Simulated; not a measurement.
# Calculated records

## I(V) of Pd(111) / 5.0 Å / 2 layers Al(111) / 4.5 Å / Pd(111)

The cell holds 24 atoms: 22 Pd and 2 Al. Its edges and angles: a = 2.751 Å, b = 2.751 Å, c = 70.947 Å, α = 90.0°, β = 90.0°, γ = 120.0°. It derives from Pd and Al. Regions: left lead, 11 atoms (11 Pd); right lead, 11 atoms (11 Pd); film, 2 atoms (2 Al). Vacuum lies along c.

* method: plane-wave DFT, PBE, PAW files; density and current solved under bias between two reservoirs (Landauer), atoms on ideal sites; PAW set soft_1
* program: unnamed code
* settings of one run: cutoff 420 eV, 8×8×1 k-mesh, Fermi-Dirac occupations, smearing width 0.1 eV, lead face Pd(111), film Al(111), film layers 2, gap left 5 Å, gap right 4.5 Å, PAW set soft 1
* cost: 2 runs, 31 min in all on 4 threads of Arm Neoverse N1, shared host (the runs of this entry)
* notes: The program’s warnings: xc potential rough in thin density. On every other k-point the current without the probe differs by up to 33 % (at 0.5 V), so the mesh isn’t converged.
* conductance at 0 V, with the probe: 2.0e13 S/m²
* current density at 0.5 V, with the probe: 1.05e13 A/m²
* voltage drop at 0.5 V, with the probe: 0.495 V

With the voltage probe the junction passes 1.1e13 A/m² at 0.5 V and has a conductance of 2.0e13 S/m² at 0 V. With 0.017 G0 per surface cell the junction is in the tunnelling regime.

[Hosts, paths, dates, database ids (printed as entryN), source tags and the programs' standing remarks are cut or masked in the printed files.]
